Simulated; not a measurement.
# BaCaMgN2: complex band structure

Aim: relax a made-up compound, BaCaMgN2, and see how good a tunnel barrier it would be. It is built by putting Ba for part of the Mg in the CaMg2N2 structure of space group P-3m1, with the volume rescaled by atomic radii. The parent structure comes from the Materials Project.

Calculated with an electronic-structure code; PBEsol DFT, plane waves, PAW files, in the first sound run; inputs show where later runs differ.

The structure was built from a prototype and need not be the compound's stable phase.

### 1. The structure

Symmetry: P3m1, No. 156, trigonal system. Conventional cell: a = 3.823 Å, b = 3.823 Å, c = 6.549 Å, α = 90.00°, β = 90.00°, γ = 120.00°. Ca has 6 N at 2.82 Å nearest. Ba has 4 N at 2.29 to 2.44 Å nearest. Nearest to Mg lie 4 N at 2.29 to 2.44 Å. N has 3 Mg at 2.29 Å and 1 Ba at 2.44 Å and 3 Ca at 2.82 Å nearest. Nearest to N lie 3 Ba at 2.29 Å and 1 Mg at 2.44 Å and 3 Ca at 2.82 Å. It derives from CaMg2N2. Ba for part of the Mg in the CaMg2N2 structure of space group P-3m1. Farther neighbours and most contacts between anions are not listed.

As a file:

```cif
data_structure
_symmetry_space_group_name_H-M 'P3m1'
_symmetry_Int_Tables_number 156
_cell_length_a 3.8230
_cell_length_b 3.8230
_cell_length_c 6.5490
_cell_angle_alpha 90.000
_cell_angle_beta 90.000
_cell_angle_gamma 120.000
_cell_volume 82.89
loop_
_atom_site_label
_atom_site_type_symbol
_atom_site_symmetry_multiplicity
_atom_site_Wyckoff_symbol
_atom_site_fract_x
_atom_site_fract_y
_atom_site_fract_z
_atom_site_occupancy
Ca1 Ca 1 a 0.00000 0.00000 0.50000 1
Ba1 Ba 1 b 0.33333 0.66667 0.85991 1
Mg1 Mg 1 c 0.66667 0.33333 0.14009 1
N1 N 1 b 0.33333 0.66667 0.23251 1
N2 N 1 c 0.66667 0.33333 0.76749 1
```

### 2. Cell and atoms at rest

The substituted atoms don't fit the parent's cell, so cell and atoms relax together. A small smearing keeps the run stable in case the gap closes on the way.

Input file input.yaml:

```yaml
crystal:
  lattice:
    - [3.8229939477, 0.0, 0.0]
    - [-1.9114969738, 3.3108098772, 0.0]
    - [0.0, 0.0, 6.5490200601]
  atoms:
    - { symbol: Ca, position: [0.0, 0.0, 0.5] }
    - { symbol: Ba, position: [0.3333333333, 0.6666666667, 0.8599052] }
    - { symbol: Mg, position: [0.6666666667, 0.3333333333, 0.1400948] }
    - { symbol: "N", position: [0.3333333333, 0.6666666667, 0.23250568] }
    - { symbol: "N", position: [0.6666666667, 0.3333333333, 0.76749432] }
kpoints:
  mp_grid: { grid: [6, 6, 4] }
scf:
  occupations: { method: gaussian, width: 0.03 }
hamiltonian:
  xc: pbesol
output:
  forces: true
  stress: true
relax:
  f_tol: 0.02
  max_steps: 60
  cell: {}
```

Started as:

```bash
$ dft run input.yaml --threads 2 --pin off --max-ram 4096MiB --backend cpu --events-out ev --progress --plain --runs-dir out
```

Numbers of over 12 decimals in the logs are rounded to 6 here.

Output:

```text
Engine: dft, aarch64-unknown-linux-gnu
Pseudopotentials: kind: paw
Pseudopotential: Ca, paw, valence charge 10, recommended cutoff 420 eV (normal), Ca.paw
Pseudopotential: Ba, paw, valence charge 10, recommended cutoff 420 eV (normal), Ba.paw
Pseudopotential: Mg, paw, valence charge 10, recommended cutoff 420 eV (normal), Mg.paw
Pseudopotential: N, paw, valence charge 5, recommended cutoff 420 eV (normal), N.paw
Functional definition: PBEsol
  exchange = pbesol_x
  correlation = pbesol_c
Crystal: 5 atoms, lattice volume = 82.892 Å³
Basis set: ecut = 420 eV, 1629 PW (Γ), exchange–correlation on 54×54×90 points (8 copies of the dense FFT grid, shifted against one another)
Bands: 25, of which v1, the nominal top of the filled ones, is band 20 counted from 1 (19 counted from 0)
Symmetry: 6 space group operations
Space group: P3m1 (ITA 156), of the structure as read, at distance tolerance 4.4e-5 Å
k-points: 24 of 144 (time reversal used)
Non-local potential: Ca, projectors of the file, l = 0: 3, l = 1: 2, l = 2: 2
Non-local potential: Ba, projectors of the file, l = 0: 3, l = 1: 2, l = 2: 2, l = 3: 2
Non-local potential: Mg, projectors of the file, l = 0: 3, l = 1: 2, l = 2: 1
Non-local potential: N, projectors of the file, l = 0: 2, l = 1: 2, l = 2: 1
PAW form: soft (Blöchl's): semilocal exchange-correlation on the pseudo side does not see the compensation charge
PAW frozen core: Ca, regenerated for the run's functional, and the local potential with it (the file was generated under x = pbe(κ = 0.804, μ = 0.219515), c = pbe(β = 0.066725))
PAW frozen core: Ba, regenerated for the run's functional, and the local potential with it (the file was generated under x = pbe(κ = 0.804, μ = 0.219515), c = pbe(β = 0.066725))
PAW frozen core: Mg, regenerated for the run's functional, and the local potential with it (the file was generated under x = pbe(κ = 0.804, μ = 0.219515), c = pbe(β = 0.066725))
PAW frozen core: N, regenerated for the run's functional, and the local potential with it (the file was generated under x = pbe(κ = 0.804, μ = 0.219515), c = pbe(β = 0.066725))
PAW one-centre angular grid: Ca, 110 points (default); XC on 64 Gauss nodes
PAW one-centre angular grid: Ba, 194 points (default); XC on 64 Gauss nodes
PAW one-centre angular grid: Mg, 110 points (default); XC on 64 Gauss nodes
PAW one-centre angular grid: N, 110 points (default); XC on 64 Gauss nodes
Initial density: superposition of atomic densities (neutral atoms: chi_scale 0, normalization atom), corrected by the library's trained network
Initial wavefunctions: pseudopotential atomic-orbital guess
Functional: x = pbesol(κ = 0.804, μ = 0.123457), c = pbesol(β = 0.046)
SCF iter   1: F=—  HF=-10325.952959 eV  |F-HF|=—  |Δ(HF+E_count)|=         —  Δρ=1.25e-2  dr2=1.95e-1  ethr=1.77e-3  ⟨swp⟩=8.0  Hψ=3482  notcnv=0
preconditioner: auto → Resta (q_TF=auto, 2.416 Å⁻¹)  ε∞=5.1  [insulator: Δε(μ)=0.434 eV  Ē_g=9.427 eV  σ=0.030 eV  W_gap=0.50  n_scr=22 (ndim 8)  ℏωp=19.1 eV  f_vac=0.000  D(μ)=0.52/eV (n_scr^D=2)  ε∞_Penn≈5.1]
SCF iter   2: F=—  HF=-10325.917021 eV  |F-HF|=—  |Δ(HF+E_count)|=   3.59e-2  Δρ=5.25e-3  dr2=2.59e-2  ethr=4.88e-4  ⟨swp⟩=2.0  Hψ=1068  notcnv=0  defer=23
SCF iter   3: F=—  HF=-10325.912610 eV  |F-HF|=—  |Δ(HF+E_count)|=   4.41e-3  Δρ=2.09e-3  dr2=7.61e-3  ethr=6.49e-5  ⟨swp⟩=2.0  Hψ=877  notcnv=0  defer=23
SCF iter   4: F=—  HF=-10325.911046 eV  |F-HF|=—  |Δ(HF+E_count)|=   1.56e-3  Δρ=1.05e-3  dr2=1.40e-3  ethr=1.90e-5  ⟨swp⟩=2.0  Hψ=1019  notcnv=0  defer=23
SCF iter   5: F=—  HF=-10325.910779 eV  |F-HF|=—  |Δ(HF+E_count)|=   2.67e-4  Δρ=4.27e-4  dr2=2.49e-4  ethr=3.49e-6  ⟨swp⟩=2.0  Hψ=883  notcnv=0  defer=23
SCF iter   6: F=—  HF=-10325.910743 eV  |F-HF|=—  |Δ(HF+E_count)|=   3.53e-5  Δρ=1.05e-4  dr2=1.04e-5  ethr=6.24e-7  ⟨swp⟩=2.0  Hψ=704  notcnv=0  defer=23
SCF iter   7: F=—  HF=-10325.910716 eV  |F-HF|=—  |Δ(HF+E_count)|=   2.72e-5  Δρ=1.98e-5  dr2=4.24e-7  ethr=2.60e-8  ⟨swp⟩=2.1  Hψ=990  notcnv=0  defer=23
SCF iter   8: F=-10325.910716 eV  HF=-10325.910716 eV  |F-HF|=3.99e-9  |Δ(HF+E_count)|=   1.20e-7  Δρ=4.62e-6  dr2=1.73e-8  ethr=2.50e-10  ⟨swp⟩=5.7  Hψ=2253  notcnv=0
SCF 1 converged in 8 iterations: F = -10325.910716 eV  dr2 = 1.73e-8
  greatest PAW one-centre occupation: 1.000 electrons in one spin orbital (limit 2), on the Mg atom at site 2 (counted from 0), in its partial waves of l = 0
relax step   1: F+E_penalty+E_count = -10325.91071616 eV  Δ(F+E_penalty+E_count) = +0.000e0 eV  max|allowed force component| = 2.506e0 eV/Å  Δτ_max = 0.0000 Å  P = +11.163 GPa  Ω = 82.892 Å³  (8 SCF iters, dr2 threshold 1.00e-7 eV, accepted)
Crystal: 5 atoms, lattice volume = 87.366 Å³
Basis set: ecut = 420 eV, 1737 PW (Γ), exchange–correlation on 54×54×90 points (8 copies of the dense FFT grid, shifted against one another)
Initial density: handed on by an earlier stage of this run
Initial wavefunctions: those handed on with the density
iter 1 solved again at ethr=8.47e-4 eV; its pass at ethr=3.10e-3 eV (dr2=3.39e-1 eV) is discarded
SCF iter   1: F=—  HF=-10326.909077 eV  |F-HF|=—  |Δ(HF+E_count)|=         —  Δρ=1.70e-2  dr2=3.44e-1  ethr=8.47e-4  ⟨swp⟩=1.7  Hψ=4053  notcnv=0
preconditioner: auto → Resta (q_TF=auto, 2.395 Å⁻¹)  ε∞=5.1  [insulator: Δε(μ)=0.303 eV  Ē_g=9.227 eV  σ=0.030 eV  W_gap=0.86  n_scr=22 (ndim 8)  ℏωp=18.6 eV  f_vac=0.000  D(μ)=1.15/eV (n_scr^D=2)  ε∞_Penn≈5.1]
SCF iter   2: F=—  HF=-10326.861100 eV  |F-HF|=—  |Δ(HF+E_count)|=   4.80e-2  Δρ=7.66e-3  dr2=7.28e-2  ethr=8.47e-4  ⟨swp⟩=2.0  Hψ=1019  notcnv=0
SCF iter   3: F=—  HF=-10326.849066 eV  |F-HF|=—  |Δ(HF+E_count)|=   1.20e-2  Δρ=1.55e-3  dr2=5.26e-3  ethr=1.82e-4  ⟨swp⟩=2.5  Hψ=936  notcnv=0  defer=1
SCF iter   4: F=—  HF=-10326.848059 eV  |F-HF|=—  |Δ(HF+E_count)|=   1.01e-3  Δρ=4.45e-4  dr2=3.60e-4  ethr=1.31e-5  ⟨swp⟩=2.1  Hψ=1269  notcnv=0  defer=19
SCF iter   5: F=—  HF=-10326.847980 eV  |F-HF|=—  |Δ(HF+E_count)|=   7.90e-5  Δρ=1.15e-4  dr2=1.42e-5  ethr=9.01e-7  ⟨swp⟩=2.0  Hψ=873  notcnv=0  defer=19
SCF iter   6: F=—  HF=-10326.847979 eV  |F-HF|=—  |Δ(HF+E_count)|=   7.18e-7  Δρ=3.12e-5  dr2=7.63e-7  ethr=3.56e-8  ⟨swp⟩=2.0  Hψ=1005  notcnv=0  defer=19
SCF iter   7: F=-10326.847979 eV  HF=-10326.847979 eV  |F-HF|=1.11e-8  |Δ(HF+E_count)|=   1.28e-7  Δρ=7.92e-6  dr2=7.70e-8  ethr=1.25e-9  ⟨swp⟩=5.9  Hψ=2488  notcnv=0
SCF 2 converged in 7 iterations: F = -10326.847979 eV  dr2 = 7.70e-8
[...]
relax step  13: F+E_penalty+E_count = -10328.51837609 eV  Δ(F+E_penalty+E_count) = -9.254e-2 eV  max|allowed force component| = 1.198e-2 eV/Å  Δτ_max = 0.0000 Å  P = +0.988 GPa  Ω = 88.379 Å³  stress off target by 2.60e0 GPa  SCF on the basis re-selected at this cell (its energy is not comparable with the rows above)  (8 SCF iters)
relax step  14: F+E_penalty+E_count = -10328.53349606 eV  Δ(F+E_penalty+E_count) = -1.512e-2 eV  max|allowed force component| = 3.990e-2 eV/Å  Δτ_max = 0.0183 Å  P = +0.482 GPa  Ω = 89.528 Å³  energy of the carried Pulay correction = -1.608e-3 eV  (6 SCF iters, dr2 threshold 5.00e-7 eV, accepted)
relax step  15: F+E_penalty+E_count = -10328.54233220 eV  Δ(F+E_penalty+E_count) = -8.836e-3 eV  max|allowed force component| = 7.977e-2 eV/Å  Δτ_max = 0.0389 Å  P = +0.086 GPa  Ω = 91.141 Å³  energy of the carried Pulay correction = -4.130e-3 eV  (6 SCF iters, dr2 threshold 5.00e-7 eV, accepted)
relax step  16: F+E_penalty+E_count = -10328.54217274 eV  Δ(F+E_penalty+E_count) = +1.595e-4 eV  max|allowed force component| = 1.150e-1 eV/Å  Δτ_max = 0.0262 Å  P = -0.195 GPa  Ω = 91.379 Å³  energy of the carried Pulay correction = -4.531e-3 eV  (6 SCF iters, dr2 threshold 3.98e-7 eV, accepted)
relax step  17: F+E_penalty+E_count = -10328.54376215 eV  Δ(F+E_penalty+E_count) = -1.589e-3 eV  max|allowed force component| = 1.858e-2 eV/Å  Δτ_max = 0.0107 Å  P = +0.191 GPa  Ω = 91.117 Å³  energy of the carried Pulay correction = -4.091e-3 eV  (6 SCF iters, dr2 threshold 5.00e-7 eV, accepted)
relax step  18: F+E_penalty+E_count = -10328.54349107 eV  Δ(F+E_penalty+E_count) = +2.711e-4 eV  max|allowed force component| = 1.434e-3 eV/Å  Δτ_max = 0.0028 Å  P = +0.011 GPa  Ω = 91.402 Å³  energy of the carried Pulay correction = -4.569e-3 eV  (6 SCF iters, dr2 threshold 1.50e-7 eV, accepted)
relax step  19: F+E_penalty+E_count = -10328.54993231 eV  Δ(F+E_penalty+E_count) = -6.441e-3 eV  max|allowed force component| = 2.132e-3 eV/Å  Δτ_max = 0.0000 Å  P = +0.043 GPa  Ω = 91.402 Å³  stress off target by 1.60e-1 GPa  SCF on the basis re-selected at this cell (its energy is not comparable with the rows above)  (6 SCF iters)
relax step  20: F+E_penalty+E_count = -10328.54981724 eV  Δ(F+E_penalty+E_count) = +1.151e-4 eV  max|allowed force component| = 3.831e-3 eV/Å  Δτ_max = 0.0052 Å  P = +0.005 GPa  Ω = 91.618 Å³  energy of the carried Pulay correction = -2.771e-4 eV  (6 SCF iters, dr2 threshold 6.44e-8 eV, accepted)
iter 1 solved again at ethr=7.17e-7 eV; its pass at ethr=3.10e-3 eV (dr2=2.87e-4 eV) is discarded
SCF iter   1: F=—  HF=-10328.550055 eV  |F-HF|=—  |Δ(HF+E_count)|=         —  Δρ=1.61e-5  dr2=2.31e-8  ethr=7.17e-7  ⟨swp⟩=3.0  Hψ=5191  notcnv=0
eigensolver tolerance schedule: the retry pair's looser diagonalisation over-reported the residual by 12443.39 of it (diagonalisation noise at an unbounded share of the residual, at the tolerance the schedule requests for it); recorded, not acted on — ethr = c·dr2/N_el stays at c = 1.0e-1
preconditioner: auto → Resta (q_TF=auto, 2.376 Å⁻¹)  ε∞=3.7  [insulator: Δε(μ)=0.916 eV  Ē_g=12.531 eV  σ=0.030 eV  W_gap=1.00  n_scr=24 (ndim 8)  ℏωp=20.5 eV  f_vac=0.000  D(μ)=0.00/eV (n_scr^D=0)  ε∞_Penn≈3.7]
SCF iter   2: F=—  HF=-10328.550076 eV  |F-HF|=—  |Δ(HF+E_count)|=   2.08e-5  Δρ=8.07e-6  dr2=4.90e-9  ethr=5.77e-11  ⟨swp⟩=4.0  Hψ=1331  notcnv=0
SCF iter   3: F=—  HF=-10328.550076 eV  |F-HF|=—  |Δ(HF+E_count)|=   7.90e-8  Δρ=1.78e-6  dr2=4.85e-10  ethr=1.23e-11  ⟨swp⟩=2.0  Hψ=1080  notcnv=0
iter 4 did not close the SCF: its close was put off for the readings that it lacked (scf_convergence_deferred on its scf_iter line)
SCF iter   4: F=-10328.550076 eV  HF=-10328.550076 eV  |F-HF|=7.28e-11  |Δ(HF+E_count)|=   3.21e-9  Δρ=3.66e-7  dr2=4.31e-11  ethr=1.21e-12  ⟨swp⟩=2.2  Hψ=1075  notcnv=0
iter 5 did not close the SCF: its close was put off for the readings that it lacked (scf_convergence_deferred on its scf_iter line)
SCF iter   5: F=-10328.550076 eV  HF=-10328.550076 eV  |F-HF|=3.64e-12  |Δ(HF+E_count)|=  8.19e-11  Δρ=6.76e-8  dr2=5.67e-12  ethr=1.00e-12  ⟨swp⟩=1.0  Hψ=600  notcnv=0
iter 6 did not close the SCF: its close was put off for the readings that it lacked (scf_convergence_deferred on its scf_iter line)
SCF iter   6: F=-10328.550076 eV  HF=-10328.550076 eV  |F-HF|=3.64e-12  |Δ(HF+E_count)|=  3.64e-12  Δρ=2.04e-8  dr2=9.29e-13  ethr=1.00e-12  ⟨swp⟩=1.0  Hψ=601  notcnv=0
iter 7 did not close the SCF: its close was put off for the readings that it lacked (scf_convergence_deferred on its scf_iter line)
SCF iter   7: F=-10328.550076 eV  HF=-10328.550076 eV  |F-HF|=0.00e0  |Δ(HF+E_count)|=  3.64e-12  Δρ=7.53e-9  dr2=4.47e-14  ethr=1.00e-12  ⟨swp⟩=1.1  Hψ=603  notcnv=0
SCF iter   8: F=-10328.550076 eV  HF=-10328.550076 eV  |F-HF|=3.64e-12  |Δ(HF+E_count)|=  1.82e-12  Δρ=1.87e-9  dr2=1.65e-15  ethr=1.00e-12  ⟨swp⟩=3.4  Hψ=1520  notcnv=0
SCF 21 converged in 8 iterations: F = -10328.550076 eV  dr2 = 1.65e-15
relax step  21: F+E_penalty+E_count = -10328.55007603 eV  Δ(F+E_penalty+E_count) = -2.588e-4 eV  max|allowed force component| = 3.808e-3 eV/Å  Δτ_max = 0.0000 Å  P = +0.006 GPa  Ω = 91.618 Å³  stress off target by 2.23e-2 GPa  SCF on the basis re-selected at this cell (its energy is not comparable with the rows above)  (8 SCF iters)
basis re-selected at this cell: Δ(F+E_penalty+E_count) = -2.588e-4 eV, ΔP = +0.001 GPa vs the last step (what re-selecting the basis moved, of the pressure what is left beyond the Pulay correction that the steps carried, after the strain that the cell walked since its last selection, with what the two solves' SCF thresholds leave and, on support functions, any second-order correction that the steps lacked; it is no m [...]
SCF converged after 8 iterations
Free energy (F): -10328.550076 eV
Harris-Foulkes:  -10328.550076 eV  (|F-HF|=3.64e-12)
Internal energy: -10328.550076 eV  (E = F + TS)
E sigma→0 (E₀):  -10328.550076 eV
Fermi energy:    8.437351 eV
--- Per-component energies (eV) ---
  E_band       = -442.471592
  E_kinetic    = 783.914929
  E_local      = -3229.461118  (includes V_loc(G=0)·N_el)
  E_nonlocal   = 311.610222
  E_hartree    = 1177.400362
  E_xc         = -452.936874
  E_vxc        = -498.701316  (∫ρ·V_xc dr)
  E_paw        = -6502.155998  (= ΣΔE_a)
  E_vpaw       = -164.635210  (= ΣTr[D̂ρ^β])
  E_aug_tail   = 0.000177  (compensation charges beyond the density's cutoff)
  E_ewald      = -2417.307065
  E_core_change = 0.385287  (= ΣΔE_core)
  E_smearing   = -0.000000  (= −TS)
  E_closure    = 0.000000  (closes the sum)
  Σ components = -10328.550076   (vs F -10328.550076, Δ=0.00e0)
--- Forces (eV/Å), atoms counted from 1 ---
  atom   1  Ca    -0.00000000     0.00000000     0.00256204
  atom   2  Ba    -0.00000000     0.00000000     0.00169713
  atom   3  Mg    -0.00000000     0.00000000    -0.00380798
  atom   4  N      0.00000000    -0.00000000     0.00299312
  atom   5  N      0.00000000    -0.00000000    -0.00344442
  max |Σ_I F_I| component: 1.08e-7 eV/Å
--- Stress (GPa, compression-positive) ---
       -0.002748       0.000000      -0.000000
        0.000000      -0.002748      -0.000000
        0.000000      -0.000000       0.022296
  P = ⅓ Tr σ = 0.0056 GPa (0.056 kbar)
--- Relaxed structure (18 steps of the walk, 16 accepted, 3 SCFs on fresh bases) ---
  F+E_penalty+E_count = -10328.55007603 eV   max|allowed force component| = 3.808e-3 eV/Å   (the final SCF, on the basis selected at the relaxed cell)
  cell:  # Å, volume = 91.6181 Å³
    - [3.574815, -2.6993469766418714e-11, 0]
    - [-1.787408, 3.095881, 0]
    - [0, 0, 8.278346]
  atoms:
    - { symbol: Ca, position: [0, 0, 0.491237] }
    - { symbol: Ba, position: [0.333333, 0.666667, 0.834285] }
    - { symbol: Mg, position: [0.666667, 0.333333, 0.228325] }
    - { symbol: N, position: [0.333333, 0.666667, 0.283838] }
    - { symbol: N, position: [0.666667, 0.333333, 0.662316] }
```

Elapsed: 49 s, on 2 threads of Arm Neoverse V2, shared host; peak memory 0.36 GiB.

Step by step:

```
step  energy less that of the first step (eV)  largest force component (eV/Å)  pressure (GPa)  volume (Å³)
   1                                   0.0000                          2.5064           11.16        82.89
   2                                  -0.9373                          1.2679            2.18        87.37
   3                                  -1.2809                          1.4467           -1.23        88.81
   4                                  -1.8005                          1.2665           -2.42        89.51
   5                                  -2.2699                          0.6394           -1.56        89.41
   6                                  -2.4357                          0.5066            0.01        88.89
   7                                  -2.5059                          0.2800            0.50        87.55
   8                                  -2.0262                          3.0404            3.65        88.81
   9                                  -2.5140                          0.0614            0.08        88.23
  10                                  -2.5149                          0.0351           -0.01        88.40
  11                                  -2.5149                          0.0457           -0.05        88.40
  12                                  -2.5151                          0.0025           -0.01        88.38
 13*                                  -2.6077                          0.0120            0.99        88.38
  14                                  -2.6228                          0.0399            0.48        89.53
  15                                  -2.6316                          0.0798            0.09        91.14
  16                                  -2.6315                          0.1150           -0.19        91.38
  17                                  -2.6330                          0.0186            0.19        91.12
  18                                  -2.6328                          0.0014            0.01        91.40
 19*                                  -2.6392                          0.0021            0.04        91.40
  20                                  -2.6391                          0.0038            0.01        91.62
 21*                                  -2.6394                          0.0038            0.01        91.62
```

Relaxation steps marked * repeat the geometry before them on a plane-wave basis chosen anew for their cell, so energy and pressure can jump there. Relaxation steps 8, 11 were tried and not accepted.

Forces are held to the 6 operations that the run works with; a distortion that breaks them can't arise in this run.

```
     cell as run  before  after   change
           a (Å)   3.823  3.575   -6.5 %
           b (Å)   3.823  3.575   -6.5 %
           c (Å)   6.549  8.278  +26.4 %
volume (Å³/atom)   16.58  18.32  +10.5 %
```

The atoms that moved most (Å, as changes of fractional coordinates times the final cell):

```
atom     dx     dy      dz  length
  N5  0.000  0.000  -0.871   0.871
 Mg3  0.000  0.000   0.730   0.730
  N4  0.000  0.000   0.425   0.425
 Ba2  0.000  0.000  -0.212   0.212
 Ca1  0.000  0.000  -0.073   0.073
```

Final coordinates:

```xyz
5
Lattice="3.5748 0.0000 0.0000 -1.7874 3.0959 0.0000 0.0000 0.0000 8.2783" Properties=species:S:1:pos:R:3 pbc="T T T"
Ca    0.0000    0.0000    4.0666
Ba    0.0000    2.0639    6.9065
Mg    1.7874    1.0320    1.8902
N     0.0000    2.0639    2.3497
N     1.7874    1.0320    5.4829
```

This step gave:

```
free energy  : -10328.5501 eV
Fermi energy : 8.437 eV
pressure     : 0.005600 GPa
```

The largest force component on a free atom ends at 0.0038 eV/Å.

(Part 1 of 4 ends here.)

[Logs are printed without paths, hosts, clocks, repeated set-up lines and the standing remarks that a program may print on its own settings, such as how far it seeks lower states.]

[Hosts, paths, dates, database ids (printed as entryN), source tags and the programs' standing remarks are cut or masked in the printed files.]
